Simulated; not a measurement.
# BaCdBO3F (built on the sites of a database entry of BaZnBO3F): phonon inputs changed, part 2 of 3

Wanted: the effect of changed and faulty phonon settings on BaCdBO3F (built on the sites of a database entry of BaZnBO3F).

DFT PBEsol, scalar-relativistic, plane waves, PAW.

So far. Step 2 (Zone-centre response): Before it was imposed, the acoustic sum rule was missed by 6.1e-4 eV/Å² and the charge sum rule by 0.0032 e. Small misses are needed for a sound result but don't prove that mesh and cutoff are converged. The lowest optical mode is real, 54.7 cm⁻¹.

The structure was built from a prototype and need not be the compound's stable phase.

## (3) The dispersion

Stability and thermal properties need the whole zone. Linear response on a 2×2×2 q mesh gives force constants as far as a supercell of that size would, and the tensors from the zone-centre run are typed in so that the long-range dipole term is interpolated apart.

Input file input.yaml:

```yaml
crystal:
  lattice:
    - [5.188433932, 0.0, 0.0]
    - [-2.594216966, 4.493315591, 0.0]
    - [0.0, 0.0, 4.4187726628]
  atoms:
    - { symbol: Ba, position: [0.0, 0.0, 0.0] }
    - { symbol: Cd, position: [0.3333333333, 0.6666666667, 0.5] }
    - { symbol: B, position: [0.6666666667, 0.3333333333, 0.5] }
    - { symbol: O, position: [0.3722092563, 0.2641726768, 0.5] }
    - { symbol: O, position: [0.8919634205, 0.6277907437, 0.5] }
    - { symbol: O, position: [0.7358273232, 0.1080365795, 0.5] }
    - { symbol: F, position: [0.3333333333, 0.6666666667, 0.0] }
kpoints:
  mp_grid: { grid: [6, 6, 4] }
hamiltonian:
  xc: pbesol
scf:
  occupations: { method: fixed }
output:
  eigenvalues: true
phonons:
  method: dfpt
  qmesh: [2, 2, 2]
  temperatures: { t_max: 1000, t_step: 50 }
  qpath:
    path:
      - [[0.0, 0.0, 0.0], [0.5, 0.0, 0.0], [0.33333333, 0.33333333, 0.0], [0.0, 0.0, 0.0], [0.0, 0.0, 0.5], [0.5, 0.0, 0.5], [0.33333333, 0.33333333, 0.5], [0.0, 0.0, 0.5]]
      - [[0.5, 0.0, 0.5], [0.5, 0.0, 0.0]]
      - [[0.33333333, 0.33333333, 0.5], [0.33333333, 0.33333333, 0.0]]
    npoints: 10
  non_analytic_term:
    high_frequency_dielectric_tensor: [[3.3216, 0.0, 0.0], [0.0, 3.3216, 0.0], [0.0, 0.0, 3.0847]]
    born_effective_charges:
      - { species: Ba, tensor: [[2.403, -0.0174, 0.0], [0.0174, 2.403, 0.0], [0.0, 0.0, 3.3172]] }
      - { species: Cd, tensor: [[2.3647, -0.0716, 0.0], [0.0716, 2.3647, 0.0], [0.0, 0.0, 2.1596]] }
      - { species: B, tensor: [[2.8216, 0.4411, 0.0], [-0.4411, 2.8216, 0.0], [0.0, 0.0, 0.0886]] }
      - { species: O, tensor: [[-2.607, -0.2719, 0.0], [-0.0126, -1.7129, 0.0], [0.0, 0.0, -1.2405]] }
      - { species: O, tensor: [[-1.8132, -0.4457, 0.0], [-0.1863, -2.5066, 0.0], [0.0, 0.0, -1.2405]] }
      - { species: O, tensor: [[-2.0596, 0.3286, 0.0], [0.5879, -2.2603, 0.0], [0.0, 0.0, -1.2405]] }
      - { species: F, tensor: [[-1.1095, 0.037, 0.0], [-0.037, -1.1095, 0.0], [0.0, 0.0, -1.8438]] }
    source: "zone-centre run at this cell"
```

Run with:

```console
dft run input.yaml --threads 8 --pin off --max-ram 14336MiB --backend cpu --events-out ev --progress --plain --runs-dir out
```

Numbers of over 12 decimals in the logs are rounded to 6 here.

What it wrote:

```text
Warning: phonons: the dynamical matrix that this run interpolates holds no multipole term above the dipole-dipole one, and a site of this crystal is no centre of inversion, so its interpolated transverse optical and acoustic branches and sound speeds can stay off near Gamma, and the density of states and the thermodynamics with them. What a run solves at a wave vector of phonons.qpoints, Gamma apart, where the deck admits one, is free of this, and under fd what a larger phonons.supercell samples
[...]
Crystal: 7 atoms, lattice volume = 103.016 Å³
Basis set: ecut = 420 eV, 2025 PW (Γ), exchange–correlation on 72×72×60 points (8 copies of the dense FFT grid, shifted against one another)
Bands: 36, of which v1, the nominal top of the filled ones, is band 29 counted from 1 (28 counted from 0)
Symmetry: 6 space group operations
k-points: 24 of 144 (time reversal used)
[...]
SCF iter   1: F=—  HF=-16689.263818 eV  |F-HF|=—  |Δ(HF+E_count)|=         —  Δρ=1.29e-2  dr2=1.30e-1  ethr=1.77e-3  ⟨swp⟩=5.0  Hψ=3113  notcnv=0  defer=117
[...]
SCF iter  11: F=-16689.228690 eV  HF=-16689.228690 eV  |F-HF|=3.64e-12  |Δ(HF+E_count)|=  1.38e-10  Δρ=5.42e-8  dr2=3.21e-12  ethr=1.00e-12  ⟨swp⟩=15.1  Hψ=6605  notcnv=0
SCF 1 converged in 11 iterations: F = -16689.228690 eV  dr2 = 3.21e-12
[...]
NSCF: frozen V_eff on 24 k-points
[...]
DFPT response loops at q = (0, 0, 0) (fractional): preconditioner auto → none (the input reference at scf.mixing.eps_inf says where Resta's filter doesn't serve); β = 0.50; Broyden in place of MSR1
[...]
SCF converged after 11 iterations
Free energy (F): -16689.228690 eV
[...]
Internal energy: -16689.228690 eV  (E = F + TS)
E sigma→0 (E₀):  -16689.228690 eV
Fermi energy:    7.002754 eV
[...]
--- Band table (eV; the first three rows and the last of 24) ---
  k-point 0: bands = [... 25 lower, 5.6473, 5.9219, 6.2073, 6.2073, 9.7630, 12.6733, 13.4942, 13.4942, ... 3 higher]
  k-point 1: bands = [... 25 lower, 5.8493, 6.1752, 6.1752, 6.4786, 10.5738, 12.5886, 13.5649, 13.5649, ... 3 higher]
  k-point 2: bands = [... 25 lower, 6.0526, 6.1157, 6.1157, 6.9938, 12.0061, 12.1634, 13.8075, 13.8075, ... 3 higher]
  k-point 23: bands = [... 25 lower, 5.7400, 5.8857, 6.1343, 6.8403, 12.6509, 12.8168, 13.0546, 13.2232, ... 3 higher]
--- Phonons (Γ-DFPT): 11 representative perturbations + reference (Σ response iterations 40) ---
  ASR residual: 6.687e-4 → 0.000e0 eV/Å²; symmetrization residual: 3.269e-4 eV/Å²
  ASR residual per site (eV/Å²): 8.51e-6 3.31e-4 1.02e-4 5.89e-5 3.94e-5 5.40e-5 6.69e-4
[...]
--- Phonons (arbitrary-q DFPT): 4 irreducible q on the 2×2×2 mesh ---
  q = [0.0000, 0.0000, 0.0000] (star 1, of the zone-centre solve; hermiticity 1.42e-5, symmetrization 8.20e-7): -0.00 -0.00 -0.00 54.69 54.69 96.38 103.69 103.69 153.34 153.34 154.44 243.42 243.42 333.26 429.95 602.00 602.00 713.01 903.34 1225.47 1225.47
  q = [0.0000, 0.0000, -0.5000] (star 1, 11 solved perturbations in 516 linear systems a pass and spin channel, the states on 60 of 144 k-point pairs; hermiticity 1.43e-5, symmetrization 8.25e-7): -59.33 -59.33 70.44 70.44 73.69 73.69 132.73 171.14 176.28 176.28 241.23 241.23 256.68 294.34 460.32 601.92 601.92 724.11 901.40 1225.94 1225.94
  q = [0.0000, -0.5000, 0.0000] (star 3, 21 solved perturbations on 60 of 144 k-point pairs; hermiticity 4.13e-6, symmetrization 1.71e-6): 14.86 52.82 56.45 74.64 78.31 78.33 104.48 142.57 148.53 155.06 168.21 265.97 305.01 328.93 430.51 591.61 606.95 713.26 901.66 1241.57 1295.79
[...]
sum rule: each row above includes the acoustic sum rule's correction from the zone centre's row sums; it moved no ω² by more than (3.09 cm⁻¹)²
  mesh force constants: q→R imaginary residual 3.88e-18; ASR residual 6.687e-4 → 0.000e0 eV/Å²; symmetrization residual 2.245e-14 eV/Å²
  interpolated dispersion: 94 rows × 21 modes
  density of states and harmonic sums: on the 14×14×14 q-mesh, interpolated from the force constants of a 2×2×2 supercell (with the dipole–dipole term of supplied tensors)
  largest difference from the sums on the solved wave vectors: F 2.50e-2 eV, S 2.69e-5 and C_V 8.83e-6 eV/K
  zero-point energy: 0.480696 eV/cell   skipped modes (ω ≤ 0): 370, of them read as no rigid motion or as one in doubt: 367 (1.399e0 modes/cell left out, lowest -71.67 cm⁻¹)   left out of the sums: 6.67e-2 of the cell's modes: C_V's classical limit lies that fraction below 3 k_B per atom; for a crystal, a wire or a layer, F and S can be off by more, and a phonons.interpolated_qmesh denser along its periods is the remedy for the sampling
```

Elapsed: 1.7 min, on 8 threads of Intel Xeon 6975P-C (Granite Rapids), shared host; peak memory 1.1 GiB.

Numbers from this step:

```
sum-rule residual before enforcement                    : 6.69e-4 eV/Å²
lowest frequency on the path                            : -71.65 cm⁻¹
highest frequency on the path or at a solved wavevector : 1307 cm⁻¹
lowest mode on the q mesh (acoustic modes at Γ apart)   : -71.65 cm⁻¹
```

Frequencies (cm⁻¹) solved at each irreducible wavevector; negative means imaginary. Frequencies by wavevector, by row:

| q in reciprocal lattice units | star | mode 1 | mode 2 | mode 3 | mode 4 | mode 19 | mode 20 | mode 21 |
| --- | --- | --- | --- | --- | --- | --- | --- | --- |
| 0 0 0 | 1 | 0 | 0 | 0 | 54.7 | 903.3 | 1226 | 1226 |
| 0 0 -0.5 | 1 | -59.3 | -59.3 | 70.4 | 70.4 | 901.4 | 1226 | 1226 |
| 0 -0.5 0 | 3 | 14.9 | 52.8 | 56.5 | 74.6 | 901.7 | 1242 | 1296 |
| 0 -0.5 -0.5 | 3 | -71.7 | -58.4 | 61.9 | 80.2 | 900.4 | 1235 | 1253 |

Symmetry leaves 4 wavevectors to solve. The lowest mode among them, the acoustic zeros apart, lies at q = (0, -0.5, -0.5) and is imaginary, 71.7i cm⁻¹, so the energy falls along it.

[end of part 2 of 3]

[Logs are printed without paths, hosts, clocks, repeated set-up lines and the standing remarks that a program may print on its own settings, such as how far it seeks lower states.]

[Hosts, paths, dates, database ids (printed as entryN), source tags and the programs' standing remarks are cut or masked in the printed files.]
